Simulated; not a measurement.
# 1T-MgI2 bilayer, AA: dipole of the cell against applied field, fitted and tested on a withheld row

System: 1T-MgI2 bilayer, AA, 4 I and 2 Mg in the cell. Cell as run: a = 4.128, b = 4.128, c = 28.213 Å, angles 90.0, 90.0, 120.0°, 6 atoms. From the study “1T-MgI2 bilayer (AA) in a perpendicular field”.

Method: plane-wave DFT, PBE-D3(BJ), built-in PAW; response to a field along the normal, atoms held. The program's warnings: xc potential rough in thin density. Semilocal functionals give gaps that are too small, and excitons are not included. Spin-orbit coupling is left out, which matters for the bands of elements this heavy.

The table, with one value held back:

```csv
applied field (V/Å),dipole of the cell (e·Å)
-0.1,-0.0847
0,0.0000
0.1,0.0847
0.2,?
0.3,0.2541
```

**Question.** What dipole of the cell should the row at applied field = 0.2 V/Å hold? Fit a suitable law to the other rows.

**Law.** In a weak field the induced dipole is proportional to the field, so the points should lie on a straight line whose intercept is the permanent dipole. In symbols, p = c0 + c1 F, with dipole of the cell in e·Å.

**Fit.** Least squares on 4 rows: the means are 0.075 for F and 0.063525 for the value; the sums about the means are Sxx = 0.0875 and Sxy = 0.0741125. So c1 = Sxy/Sxx = 0.847 and c0 = 0.063525 − c1 × 0.075 = 0.

```csv
applied field (V/Å),computed,fit,computed − fit
-0.1,-0.0847,-0.08470,0.00000
0,0.0000,0.00000,0.00000
0.1,0.0847,0.08470,0.00000
0.3,0.2541,0.25410,0.00000
```

The slope, 0.847 e Å²/V, is the response of the cell; times 14.40 eV Å it is a polarisability volume α of 12.2 Å³. Over the cell's area of 14.75 Å², 4πα/A = 10.4 Å, which in a slab model is d (1 − 1/ε).

**Prediction.** At applied field = 0.2 V/Å the law predicts 0.16940 e·Å. The computed value is 0.1694 e·Å, within one unit of its last digit of the prediction. The row lies between fitted rows, so this is an interpolation. The miss is of the size of the rounding of the printed values.

Measured cost of this study's runs, whether or not they are used above (PBE-D3(BJ), MgI2, 6 atoms, k-mesh 12×12×1, cutoff 420 eV), all on 4 threads of Intel Xeon at 2.70GHz, shared host:

| run | runs | wall time |
| --- | --- | --- |
| SCF, bands and DOS | 1 | 31 s |
| SCF and bands | 4 | 27 to 32 s each |

[Logs are printed without paths, hosts, clocks, repeated set-up lines and the standing remarks that a program may print on its own settings, such as how far it seeks lower states.]

[Hosts, paths, dates, database ids (printed as entryN), source tags and the programs' standing remarks are cut or masked in the printed files.]

[Maps of the electrostatic potential energy from the program leave out the sawtooth potential of an applied field or a dipole correction, so their vacuum need not be flat; planar profiles and work functions include it.]
